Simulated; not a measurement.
# SnS2/MgBr2: band offsets and transmission through a thin layer, part 3 of 4

Is the second crystal in SnS2/MgBr2 a barrier for electrons, for holes, or both? The lead is SnS2 1T layers and the layer set into it MgBr2 1T layers, on a common net of side 3.68 Å (+0.0 % and -3.9 % against typed lattice constants near PBE's). Layer spacings come from each crystal relaxed along the normal on that net, and the joins take the mean spacing. The first steps treat the bulk crystals alone.

PBE+D3(BJ) DFT, plane waves, PAW files (the session's first sound run).

So far, slowest decay in the lead, at its filling level (Å⁻¹): step 6 (T(E) of the stack, stack SnS2 12 / MgBr2 3, barrier …) 0.128.

### Step 7. Transmission through the layer, stack SnS2 12 / MgBr2 6, barrier thickness 12.6 Å

Level of this step: PBE DFT, plane waves, PAW files; ballistic transmission by layer matching, the first crystal as both leads.

System of this step: SnS2 (12) / MgBr2 (6). The cell holds 18 atoms: 8 S, 4 Sn, 4 Br and 2 Mg. Cell: a = 3.680 Å, b = 3.680 Å, c = 35.985 Å, α = 90.0°, β = 90.0°, γ = 120.0°. Regions: 0: SnS2, 12 atoms (8 S and 4 Sn); 1: MgBr2, 6 atoms (4 Br and 2 Mg). The structure's axis is c.

A thicker layer on the same net, with the same lead.

input.yaml reads:

```yaml
crystal:
  lattice:
    - [3.68, 0.0, 0.0]
    - [-1.84, 3.1869734859, 0.0]
    - [0.0, 0.0, 35.9851783518]
  atoms:
    - { symbol: S, position: [0.3333333333, 0.6666666667, 0.0] }
    - { symbol: Sn, position: [0.0, 0.0, 0.040975474] }
    - { symbol: S, position: [0.6666666667, 0.3333333333, 0.081950948] }
    - { symbol: S, position: [0.3333333333, 0.6666666667, 0.1609511628] }
    - { symbol: Sn, position: [0.0, 0.0, 0.2019266369] }
    - { symbol: S, position: [0.6666666667, 0.3333333333, 0.2429021109] }
    - { symbol: S, position: [0.3333333333, 0.6666666667, 0.3219023257] }
    - { symbol: Sn, position: [0.0, 0.0, 0.3628777997] }
    - { symbol: S, position: [0.6666666667, 0.3333333333, 0.4038532737] }
    - { symbol: S, position: [0.3333333333, 0.6666666667, 0.4828534885] }
    - { symbol: Sn, position: [0.0, 0.0, 0.5238289625] }
    - { symbol: S, position: [0.6666666667, 0.3333333333, 0.5648044365] }
    - { symbol: Br, position: [0.3333333333, 0.6666666667, 0.6499682748] }
    - { symbol: Mg, position: [0.0, 0.0, 0.6933533811] }
    - { symbol: Br, position: [0.6666666667, 0.3333333333, 0.7367384874] }
    - { symbol: Br, position: [0.3333333333, 0.6666666667, 0.8280659491] }
    - { symbol: Mg, position: [0.0, 0.0, 0.8714510554] }
    - { symbol: Br, position: [0.6666666667, 0.3333333333, 0.9148361617] }
kpoints:
  mp_grid: { grid: [8, 8, 1] }
scf:
  occupations: { method: fermi_dirac, width: 0.02585 }
  max_iter: 120
hamiltonian:
  xc: pbe
output:
  eigenvalues: true
  transmission:
    leads: [[4, 7]]
    kpoints: [[0.0, 0.0], [0.0, 0.4479]]
    e_range: [-2.1, 2.6]
    de: 0.06
  write_potential: true
  write_density: true
  volumetric_format: npy
  elf: true
```

Launch:

```bash
dft run input.yaml --threads 4 --pin off --max-ram 10240MiB --backend cpu --events-out ev --progress --plain --runs-dir out
```

Numbers of over 12 decimals in the logs are rounded to 6 here.

Output:

```text
[...]
Crystal: 18 atoms, lattice volume = 422.036 Å³
Basis set: ecut = 420 eV, 8245 PW (Γ)
Bands: 94, of which v1, the nominal top of the filled ones, is band 76 counted from 1 (75 counted from 0)
Symmetry: 12 space group operations
[...]
k-points: 10 of 64
[...]
SCF iter   1: F=—  HF=-46306.755844 eV  |F-HF|=—  |Δ(HF+E_count)|=         —  Δρ=1.08e-3  dr2=3.09e-2  ethr=1.77e-3  ⟨swp⟩=8.9  Hψ=4195  notcnv=0  defer=13
[...]
SCF iter   9: F=-46306.745080 eV  HF=-46306.745080 eV  |F-HF|=1.36e-8  |Δ(HF+E_count)|=   5.80e-8  Δρ=1.82e-6  dr2=1.32e-8  ethr=6.58e-11  ⟨swp⟩=10.1  Hψ=3854  notcnv=0
SCF 1 converged in 9 iterations: F = -46306.745080 eV  dr2 = 1.32e-8
[...]
transmission: 16 of 104 steps passed
transmission: 24 of 104 steps passed
[...]
transmission: 104 of 104 steps passed
SCF converged after 9 iterations
Free energy (F): -46306.745080 eV
[...]
Internal energy: -46306.745080 eV  (E = F + TS)
E sigma→0 (E₀):  -46306.745080 eV
Fermi energy:    6.321028 eV
[...]
--- Band table (eV; the first three rows and the last of 10) ---
  k-point 0: bands = [... 72 lower, 5.3101, 5.3444, 5.3444, 5.5676, 7.5023, 7.8520, 8.2124, 8.4993, ... 14 higher]
  k-point 1: bands = [... 72 lower, 5.3466, 5.4146, 5.4627, 5.6093, 8.1946, 8.2811, 8.3892, 8.4857, ... 14 higher]
  k-point 2: bands = [... 72 lower, 5.2699, 5.3707, 5.4446, 5.4881, 7.7008, 7.8749, 8.0798, 8.2375, ... 14 higher]
  k-point 9: bands = [... 72 lower, 4.9304, 5.0434, 5.1963, 5.3012, 7.6490, 7.8701, 8.1395, 8.3580, ... 14 higher]
--- Transmission ---
  basis      : 109 plane waves across, 52 finite elements along
  points     : 2, as listed
[...]
channels       : 0.000000e0 a spin
[...]
slowest decay  : 0.1272 /Å at (0.0000, 0.0000)
  junction   : crystal 0 to crystal 0, 10.16 to 40.36 Å
    transmission   : 0.000000e0 a spin
[...]
```

Wall time 5.9 s (4 threads of AMD EPYC 9R45, shared host); peak memory 1.3 GiB; 22 s of CPU time.

This step gave:

- free energy: -46306.7451 eV
- Fermi energy: 6.321 eV

One spin. Transmission, mean over the listed wavevectors against energy, zero at the Fermi level:

```csv
energy (eV),"transmission, mean over the listed wavevectors"
-2.10,0.460
-1.92,0.297
-1.80,0.200
-1.62,0.108
-1.44,0.0760
-1.38,0.0983
-1.32,0.0409
-1.14,0.0229
-0.96,0.0125
-0.78,0.00563
-0.66,0.00210
-0.48,0
-0.30,0
-0.18,0
0.00,0
0.18,0
0.30,0
0.48,0
0.66,7.8e-5
0.78,4.3e-4
0.96,3.8e-5
1.14,7.7e-4
1.26,0.00124
1.44,0.00148
1.62,0.00144
1.80,0.00125
1.92,0.00106
2.10,6.5e-4
2.28,9.1e-6
2.40,0
2.58,0
```

Valence density in the ca plane at fractional y = 0.000, with atoms of Sn and Mg within 0.2 Å of it. It is the smooth field of the valence electrons, not physical close to the nuclei.

Ten steps, logarithmic in the rise over the least value, from '0' (0 e/Å³) to '9' (14 e/Å³), each cell a mean:
```
12589742100000001268974210000000136897410000
12356531100000001245653110000000124665211000
12233222110000011223322211000011122332221100
22211122211000122221112221100012221111222110
22111122221001122211112222100112221111222210
22111122221000122211112222100112221111222210
22222222211000112222222221000011222222222100
12344321110000011234432110000001123443211000
12578632100000001257863110000000125786311000
13699852100000001369984200000000136998410000
```
Columns run along c (16.0 Å, from fractional 0.00 to 0.44 of the cell), rows up along a (3.7 Å). Atoms in or near the plane, at fractional coordinates: Sn at (0.04, 0.00), Sn at (0.20, 0.00), Sn at (0.36, 0.00).

ELF in the ca plane at fractional y = 0.000, with atoms of Sn and Mg within 0.2 Å of it. It is the smooth field of the valence electrons, not physical close to the nuclei.

Ten even steps from '0' (0.00) to '9' (0.75), each cell a mean:
```
23200132100000012320013210000001232001321000
33322233321000123332233332100012333223333200
66433346653001466543334665300246653333566530
98532368986103799853236898610379975324789851
98621379997204899852137999710499985214799971
98532379997104899852237999710489985224799961
87532357875102688743236787410268874323678741
54333334432001245433333443100124543333344310
23310133210000012331023321000001232102332100
23200032100000002320003210000001231000321000
```
Columns run along c (16.0 Å, from fractional 0.00 to 0.44 of the cell), rows up along a (3.7 Å). Atoms in or near the plane, at fractional coordinates: Sn at (0.04, 0.00), Sn at (0.20, 0.00), Sn at (0.36, 0.00).

Electrostatic potential energy in the ca plane at fractional y = 0.000, with atoms of Sn and Mg within 0.2 Å of it. With pseudopotentials it is smooth inside the atoms' cores, unlike the true potential.

Ten even steps from '0' (-34 eV) to '9' (12 eV), each cell a mean:
```
99998569974799999999987200278999999999985000
99998755656899999999998633689999999999987534
99999876668899999999998877889999999999998877
99988888888889999999889988988899999998889989
99988899998888999998889999988889999998889999
99988898898889999998889999988889999998889999
99998887788899999999988888888999999999888888
99998755557899999999998766789999999999988656
99998658865899999999987301479999999999986201
99998579984799999999986100278999999999984000
```
Columns run along c (16.0 Å, from fractional 0.45 to 0.89 of the cell; values clipped at the 3rd and 97th percentile), rows up along a (3.7 Å). Atoms in or near the plane, at fractional coordinates: Sn at (0.52, 0.00), Mg at (0.69, 0.00), Mg at (0.87, 0.00).

At the listed wavevectors the lead's channels close after -0.60 eV and open again at +0.66 eV (grid energies). At +0.86 eV, 0.2 eV over the upper of these grid energies, the mean transmission is 2.5e-4, and at -0.80 eV it is 0.0063. In the worse lead the potential repeats within 31 meV, which the program flags as too much for a lead, so the lead is short or a field runs through it.

### Step 8. T(E) of the stack, stack SnS2 12 / MgBr2 9, barrier thickness 19 Å

System of this step: SnS2 (12) / MgBr2 (9). The cell holds 21 atoms: 8 S, 4 Sn, 6 Br and 3 Mg. Its edges and angles: a = 3.680 Å, b = 3.680 Å, c = 42.394 Å, α = 90.0°, β = 90.0°, γ = 120.0°. Regions: 0: SnS2, 12 atoms (8 S and 4 Sn); 1: MgBr2, 9 atoms (6 Br and 3 Mg). The structure's axis is c.

A thicker layer on the same net, with the same lead.

input.yaml reads:

```yaml
crystal:
  lattice:
    - [3.68, 0.0, 0.0]
    - [-1.84, 3.1869734859, 0.0]
    - [0.0, 0.0, 42.3940549267]
  atoms:
    - { symbol: S, position: [0.3333333333, 0.6666666667, 0.0] }
    - { symbol: Sn, position: [0.0, 0.0, 0.0347810499] }
    - { symbol: S, position: [0.6666666667, 0.3333333333, 0.0695620998] }
    - { symbol: S, position: [0.3333333333, 0.6666666667, 0.1366195404] }
    - { symbol: Sn, position: [0.0, 0.0, 0.1714005903] }
    - { symbol: S, position: [0.6666666667, 0.3333333333, 0.2061816403] }
    - { symbol: S, position: [0.3333333333, 0.6666666667, 0.2732390808] }
    - { symbol: Sn, position: [0.0, 0.0, 0.3080201308] }
    - { symbol: S, position: [0.6666666667, 0.3333333333, 0.3428011807] }
    - { symbol: S, position: [0.3333333333, 0.6666666667, 0.4098586213] }
    - { symbol: Sn, position: [0.0, 0.0, 0.4446396712] }
    - { symbol: S, position: [0.6666666667, 0.3333333333, 0.4794207211] }
    - { symbol: Br, position: [0.3333333333, 0.6666666667, 0.5517100059] }
    - { symbol: Mg, position: [0.0, 0.0, 0.5885364144] }
    - { symbol: Br, position: [0.6666666667, 0.3333333333, 0.625362823] }
    - { symbol: Br, position: [0.3333333333, 0.6666666667, 0.702883952] }
    - { symbol: Mg, position: [0.0, 0.0, 0.7397103605] }
    - { symbol: Br, position: [0.6666666667, 0.3333333333, 0.7765367691] }
    - { symbol: Br, position: [0.3333333333, 0.6666666667, 0.8540578981] }
    - { symbol: Mg, position: [0.0, 0.0, 0.8908843067] }
    - { symbol: Br, position: [0.6666666667, 0.3333333333, 0.9277107152] }
kpoints:
  mp_grid: { grid: [8, 8, 1] }
scf:
  occupations: { method: fermi_dirac, width: 0.02585 }
  max_iter: 120
hamiltonian:
  xc: pbe
output:
  eigenvalues: true
  dos: { projected: true, e_range: [-5, 7], de: 0.05 }
  transmission:
    leads: [[4, 7]]
    kpoints: [[0.0, 0.0], [0.0, 0.4479]]
    e_range: [-2.1, 2.6]
    de: 0.06
  write_potential: true
  write_density: true
  volumetric_format: npy
checkpoint:
  write: b9.run
  compress: false
  write_wavefunctions: false
```

Output:

```text
[...]
Crystal: 21 atoms, lattice volume = 497.200 Å³
Basis set: ecut = 420 eV, 9705 PW (Γ)
Bands: 109, of which v1, the nominal top of the filled ones, is band 88 counted from 1 (87 counted from 0)
Symmetry: 12 space group operations
[...]
k-points: 10 of 64
[...]
k-point 9: bands = [... 84 lower, 4.6746, 4.7881, 4.9440, 5.0482, 7.3958, 7.6167, 7.8865, 8.1047, ... 17 higher]
--- Transmission ---
  basis      : 109 plane waves across, 63 finite elements along
  points     : 2, as listed
[...]
channels       : 0.000000e0 a spin
[...]
slowest decay  : 0.1272 /Å at (0.0000, 0.0000)
  junction   : crystal 0 to crystal 0, 10.16 to 46.76 Å
    transmission   : 0.000000e0 a spin
[...]
[key lines of the parts left out:]
SCF converged after 9 iterations
Free energy (F): -53801.288520 eV
Fermi energy:    6.067736 eV
```

Wall time 8 s (4 threads); peak memory 1.6 GiB.

At the listed wavevectors the lead's channels close after -0.60 eV and open again at +0.66 eV (grid energies). At +0.86 eV, 0.2 eV over the upper of these grid energies, the mean transmission is 1.2e-7, and at -0.80 eV it is 3.9e-4. In the worse lead the potential repeats within 31 meV, which the program flags as too much for a lead, so the lead is short or a field runs through it.

### Step 9. Comparing the runs

Times are for 4 threads of AMD EPYC 9R45, shared host. Results by setting:

```csv
no.,barrier thickness (Å),potential step in the lower lead (meV),time,memory (GiB)
1,6.19,31,4.4 s,1.0
2,12.6,31,5.9 s,1.3
3,19,31,8 s,1.6
```

The runs together. Table of transmission, mean over the listed wavevectors by energy, zero at the Fermi level:

```csv
energy (eV),6.19,12.6,19
-2.10,0.282,0.460,0.310
-1.98,0.277,0.354,0.417
-1.86,0.268,0.245,0.484
-1.74,0.257,0.162,0.214
-1.62,0.244,0.108,0.0674
-1.44,0.566,0.0760,0.0171
-1.32,0.262,0.0409,0.00724
-1.20,0.188,0.0277,0.00358
-1.08,0.172,0.0189,0.00187
-0.96,0.137,0.0125,9.9e-4
-0.84,0.105,0.00765,5.0e-4
-0.72,0.0643,0.00380,2.1e-4
-0.60,0.00690,4.9e-4,2.4e-5
-0.48,0,0,0
-0.30,0,0,0
-0.18,0,0,0
-0.06,0,0,0
0.00,0,0,0
0.06,0,0,0
0.18,0,0,0
0.30,0,0,0
0.42,0,0,0
0.54,0,0,0
0.66,0.0260,7.8e-5,9.5e-8
0.78,0.100,4.3e-4,1.3e-7
0.96,0.00132,3.8e-5,5.5e-8
1.08,0.0162,3.4e-4,8.6e-6
1.20,0.0405,0.00105,2.7e-5
1.32,0.0494,0.00137,3.6e-5
1.44,0.0510,0.00148,4.1e-5
1.56,0.0486,0.00147,4.3e-5
1.68,0.0439,0.00139,4.3e-5
1.80,0.0375,0.00125,4.1e-5
1.92,0.0298,0.00106,3.7e-5
2.10,0.0161,6.5e-4,2.6e-5
2.22,0.00541,2.5e-4,1.1e-5
2.34,0,0,0
2.46,0,0,0
2.58,0,0,0
```

### Step 10. Aligning the bands

This step: Band offsets by the line-up of averaged potentials, PBE DFT, plane waves, PAW files.

The middles of both crystals in the thickest stack are taken as bulk-like. The averaged potential there ties each bulk run's band edges to one scale.

align.yaml reads:

```yaml
offset:
  left: { bulk: { run: SnS2.run }, window: [6.348, 14.145], period: 5.7919 }
  right:
    bulk: { run: MgBr2.run }
    window: [28.085, 34.494]
    period: 6.4089
  interface: { run: b9.run, axis: 3 }
```

Launch:

```bash
dft align-bands align.yaml -- --threads 4 --pin off
```

Output:

```text
valence offset -0.697 eV, conduction offset +2.689 eV (right less left)
  left: levels by pbe on the potential of pbe; from 6.35 to 14.14 Å its average varies by 0.0006 eV and climbs by +0.0000; the bulk's density to 0.00 %
  right: levels by pbe on the potential of pbe; from 28.09 to 34.49 Å its average varies by 0.0003 eV and climbs by -0.0000; the bulk's density to 0.00 %
  line-up -0.9809 eV
```

It took 0.06 s on 4 threads.

Numbers from this step:

```
valence-band offset                            : -0.6972 eV
conduction-band offset                         : 2.689 eV
line-up of the mean potentials                 : -0.9809 eV
climb of the potential across the left window  : 2.99e-5 eV
climb of the potential across the right window : -3.37e-5 eV
```

The valence offset is -0.70 eV. Inside the windows the averaged potential varies by 6.0e-4 eV at most, within the program's limit of 0.03 eV. By hand: the valence edge lies +1.356 eV from the mean potential in the first crystal and +1.639 eV in the second, and the means differ by -0.981 eV across the join, so the offset is (+1.639) − (+1.356) + (-0.981) = -0.697 eV.

### Step 11. The alignment as a diagram

This step: Band alignment, PBE DFT, plane waves, PAW files.

No new run: the edges on one scale.

Band alignment, in eV, zero at the valence edge of the left side:

```csv
,conduction bottom,valence top
SnS2 (PBE),1.19,0.00
MgBr2 (PBE),3.88,-0.70
```

### Step 12. Relaxation

This step: PBE+D3(BJ) DFT, plane waves, PAW files.

The stack is relaxed at a fixed cell, since the spacings at the joins were only estimated. The total length stays as laid. The atoms in the middle of the lead are held.

Changes to input.yaml since step 8:

```diff
@@ -30,3 +30,3 @@
 scf:
-  occupations: { method: fermi_dirac, width: 0.02585 }
+  occupations: { method: fixed }
   max_iter: 120
@@ -34,16 +34,8 @@
   xc: pbe
+  dispersion: d3bj
+relax:
+  f_tol: 0.03
+  max_steps: 40
+  constraints: [{ sites: [3, 4, 5, 6, 7, 8] }]
 output:
-  eigenvalues: true
-  dos: { projected: true, e_range: [-5, 7], de: 0.05 }
-  transmission:
-    leads: [[4, 7]]
-    kpoints: [[0.0, 0.0], [0.0, 0.4479]]
-    e_range: [-2.1, 2.6]
-    de: 0.06
-  write_potential: true
-  write_density: true
-  volumetric_format: npy
-checkpoint:
-  write: b9.run
-  compress: false
-  write_wavefunctions: false
+  forces: true
```

Launch:

```bash
dft run input.yaml --threads 4 --pin off --max-ram 10240MiB --backend cpu --events-out ev --progress --plain --runs-dir out
```

Output:

```text
[...]
Crystal: 21 atoms, lattice volume = 497.200 Å³
Basis set: ecut = 420 eV, 9705 PW (Γ), exchange–correlation on 50×50×576 points (8 copies of the dense FFT grid, shifted against one another)
Bands: 109, of which v1, the nominal top of the filled ones, is band 88 counted from 1 (87 counted from 0)
Symmetry: 12 space group operations
[...]
k-points: 10 of 64
[...]
SCF iter   1: F=—  HF=-53807.710187 eV  |F-HF|=—  |Δ(HF+E_count)|=         —  Δρ=9.76e-4  dr2=3.78e-2  ethr=1.77e-3  ⟨swp⟩=5.1  Hψ=3602  notcnv=0  defer=181
[...]
SCF iter   7: F=-53807.700055 eV  HF=-53807.700057 eV  |F-HF|=1.64e-6  |Δ(HF+E_count)|=   2.30e-6  Δρ=1.42e-5  dr2=3.49e-6  ethr=1.28e-8  ⟨swp⟩=4.3  Hψ=3037  notcnv=0
SCF 1 converged in 7 iterations: F = -53807.700055 eV  dr2 = 3.49e-6
[...]
relax step   1: F+E_penalty+E_count = -53807.70005488 eV  Δ(F+E_penalty+E_count) = +0.000e0 eV  max|allowed force component| = 2.863e-2 eV/Å  Δτ_max = 0.0000 Å  (7 SCF iters, dr2 threshold 2.25e-5 eV, accepted)
[...]
SCF iter   4: F=-53807.700057 eV  HF=-53807.700057 eV  |F-HF|=1.23e-8  |Δ(HF+E_count)|=   1.53e-7  Δρ=9.69e-7  dr2=1.86e-8  ethr=5.68e-11  ⟨swp⟩=3.0  Hψ=4046  notcnv=0
SCF 2 converged in 4 iterations: F = -53807.700057 eV  dr2 = 1.86e-8
relax step   2: F+E_penalty+E_count = -53807.70005696 eV  Δ(F+E_penalty+E_count) = -2.076e-6 eV  max|allowed force component| = 2.887e-2 eV/Å  Δτ_max = 0.0000 Å  (4 SCF iters, accepted)
SCF converged after 4 iterations
Free energy (F): -53807.700057 eV
[...]
Internal energy: -53807.700057 eV  (E = F + TS)
E sigma→0 (E₀):  -53807.700057 eV
Fermi energy:    5.355123 eV
[...]
--- Forces (eV/Å), atoms counted from 1 ---
  atom   1  S     -0.00000000     0.00000000     0.01719706
  atom   2  Sn     0.00000000    -0.00000000     0.00482085
  atom   3  S      0.00000000    -0.00000000     0.00213762
  atom   4  S      0.00000000     0.00000000    -0.00086134
  atom   5  Sn    -0.00000000    -0.00000000    -0.00020350
  atom   6  S     -0.00000000    -0.00000000    -0.00052573
  atom   7  S     -0.00000000     0.00000000     0.00052573
  atom   8  Sn     0.00000000     0.00000000     0.00020350
  atom   9  S      0.00000000    -0.00000000     0.00086134
  atom  10  S      0.00000000     0.00000000    -0.00213762
  atom  11  Sn    -0.00000000     0.00000000    -0.00482085
  atom  12  S     -0.00000000    -0.00000000    -0.01719706
  atom  13  Br    -0.00000000     0.00000000     0.02887453
  atom  14  Mg    -0.00000000     0.00000000    -0.00517682
  atom  15  Br     0.00000000    -0.00000000    -0.00118296
  atom  16  Br     0.00000000     0.00000000     0.00000180
  atom  17  Mg     0.00000000     0.00000000     0.00000000
  atom  18  Br     0.00000000    -0.00000000    -0.00000180
  atom  19  Br    -0.00000000     0.00000000     0.00118296
  atom  20  Mg     0.00000000     0.00000000     0.00517682
  atom  21  Br     0.00000000    -0.00000000    -0.02887453
  max |Σ_I F_I| component: 5.51e-17 eV/Å
--- Relaxed structure (2 steps of the walk, 2 accepted, 0 SCFs on fresh bases) ---
  F+E_penalty+E_count = -53807.70005696 eV   max|allowed force component| = 2.887e-2 eV/Å
  atoms:
    - { symbol: S, position: [0.333333, 0.666667, -2.380954560494379e-12] }
    - { symbol: Sn, position: [0.0, 0.0, 0.034781] }
    - { symbol: S, position: [0.666667, 0.333333, 0.069562] }
    - { symbol: S, position: [0.333333, 0.666667, 0.136620] }
    - { symbol: Sn, position: [0.0, 0.0, 0.171401] }
    - { symbol: S, position: [0.666667, 0.333333, 0.206182] }
    - { symbol: S, position: [0.333333, 0.666667, 0.273239] }
    - { symbol: Sn, position: [0.0, 0.0, 0.308020] }
    - { symbol: S, position: [0.666667, 0.333333, 0.342801] }
    - { symbol: S, position: [0.333333, 0.666667, 0.409859] }
    - { symbol: Sn, position: [0.0, 0.0, 0.444640] }
    - { symbol: S, position: [0.666667, 0.333333, 0.479421] }
    - { symbol: Br, position: [0.333333, 0.666667, 0.551710] }
    - { symbol: Mg, position: [0.0, 0.0, 0.588536] }
    - { symbol: Br, position: [0.666667, 0.333333, 0.625363] }
    - { symbol: Br, position: [0.333333, 0.666667, 0.702884] }
    - { symbol: Mg, position: [0.0, 0.0, 0.739710] }
    - { symbol: Br, position: [0.666667, 0.333333, 0.776537] }
    - { symbol: Br, position: [0.333333, 0.666667, 0.854058] }
    - { symbol: Mg, position: [0.0, 0.0, 0.890884] }
    - { symbol: Br, position: [0.666667, 0.333333, 0.927711] }
```

Wall time 5.1 s (4 threads); peak memory 1.6 GiB; 19 s of CPU time.

No atom moved by 0.005 Å in the relaxation.

This step gave:

```
free energy  : -53807.7001 eV
Fermi energy : 5.355 eV
```

The largest force component on a free atom ends at 0.029 eV/Å.

(Part 3 of 4 ends here.)

[Logs are printed without paths, hosts, clocks, repeated set-up lines and the standing remarks that a program may print on its own settings, such as how far it seeks lower states.]

[Hosts, paths, dates, database ids (printed as entryN), source tags and the programs' standing remarks are cut or masked in the printed files.]
